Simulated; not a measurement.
## 1 ML Cr on Pd(111), hcp site, 3 substrate layers: which magnetic order is lowest

Wanted: the moments of 1 ML Cr on Pd(111), hcp site, 3 substrate layers and the energy of each order that was tried.

Method: LDA; plane-wave spin-polarised DFT, collinear, PAW, self-consistent single point; PAW set soft_1.

**1. The structure**

The cell holds 4 atoms: 3 Pd and 1 Cr. Cell: a = 2.753 Å, b = 2.753 Å, c = 20.624 Å, α = 90.0°, β = 90.0°, γ = 120.0°. pseudomorphic film on a typed substrate lattice, hard-sphere layer spacings, unrelaxed, 14 A of vacuum. Vacuum lies along c.

**2. Run 1 (ferro +)**

The density is converged from the given moments; the state reached depends on that start.

All moments start parallel, the simplest order.

Contents of input.yaml:

```yaml
crystal:
  lattice:
    - [2.752767, 0.0, 0.0]
    - [-1.376383, 2.383966, 0.0]
    - [0.0, 0.0, 20.623738]
  atoms:
    - { symbol: Pd, position: [0.0, 0.0, 0.339415] }
    - { symbol: Pd, position: [0.666667, 0.333333, 0.448397] }
    - { symbol: Pd, position: [0.333333, 0.666667, 0.55738] }
    - { symbol: Cr, position: [0.666667, 0.333333, 0.660585], spin: 2.5 }
magnetization:
  spin_polarized: true
kpoints:
  mp_grid: { grid: [14, 14, 1] }
hamiltonian:
  xc: lda
  pseudopotentials: { kind: paw, paw: { folder: soft_1 }, xc_functional: pbe }
scf:
  occupations: { method: fermi_dirac, width: 0.15 }
checkpoint:
  write: ground.run
  compress: false
  write_wavefunctions: false
  write_every: 100000
```

Run with:

```bash
> dft run input.yaml --threads 4 --pin off --max-ram 8192MiB --backend cpu --events-out ev --progress --plain --runs-dir out
```

Planned after this: run 2 (antiferro q=(0,1/2,0) +−); energies of the orders. Settings of the main run: cutoff 420 eV, 14×14×1 k-mesh, Fermi-Dirac occupations, smearing width 0.15 eV, start orbitals atoms, PAW set soft 1.

In doubt: couplings from runs with rigid moments are approximate, which bears on exchange couplings and what follows from them.

Before running: what should come out for the largest site moment in that state and net moment a cell in that state?

Of the runs that finished, the antiferromagnetic state from the start «antiferro q=(0,1/2,0) +−» lies lowest, with moments up to 2.90 μB, 335 meV a magnetic atom below the next, a non-magnetic state. That difference is the free energy gained by forming the moments at this smearing; at zero width it is larger. 1 of 2 starts lost or turned typed moments, so their energies belong to the state reached, not the one typed.

```
lowest state found                : antiferromagnetic (started as antiferro q=(0,1/2,0) +−)
largest site moment in that state : 2.90 μB
net moment a cell in that state   : 0 μB
next state                        : non-magnetic, 335 meV a magnetic atom higher
```

A coupling run on the lowest state with moments reads a negative rotation (-46 meV a cell at q = (0.27, -0.27, 0.00) of its cell, a point of a coarse mesh), so another order, collinear or not, may lie lower; for orders in the ranking the self-consistent energies outweigh this reading.

[Logs and program files are shortened in this print: banners, set-up blocks, solver, clock and traceback lines can be left out without a mark of their own.]

Measured cost of this study's runs, whether or not they are used above (LDA, spin-polarised, CrPd3, cutoff 420 eV), all on 4 threads of Intel Xeon Platinum 8375C at 2.90GHz (Ice Lake), shared host:

| run | atoms | k-mesh | wall time |
| --- | --- | --- | --- |
| SCF | 4 | 14×14×1 | 24 s |
| SCF | 8 | 14×7×1 | 2 min |
| SCF, exchange couplings and bands, from a saved state | 8 | 14×7×1 | 3.8 min |

Each time is that of one step. Some steps read the files of earlier runs, which need not all be listed here.

[Logs are printed without paths, hosts, clocks, repeated set-up lines and the standing remarks that a program may print on its own settings, such as how far it seeks lower states.]

[Hosts, paths, dates, database ids (printed as entryN), source tags and the programs' standing remarks are cut or masked in the printed files.]

[Where a cell is said to come from a database of computed structures, the database is the Materials Project.]
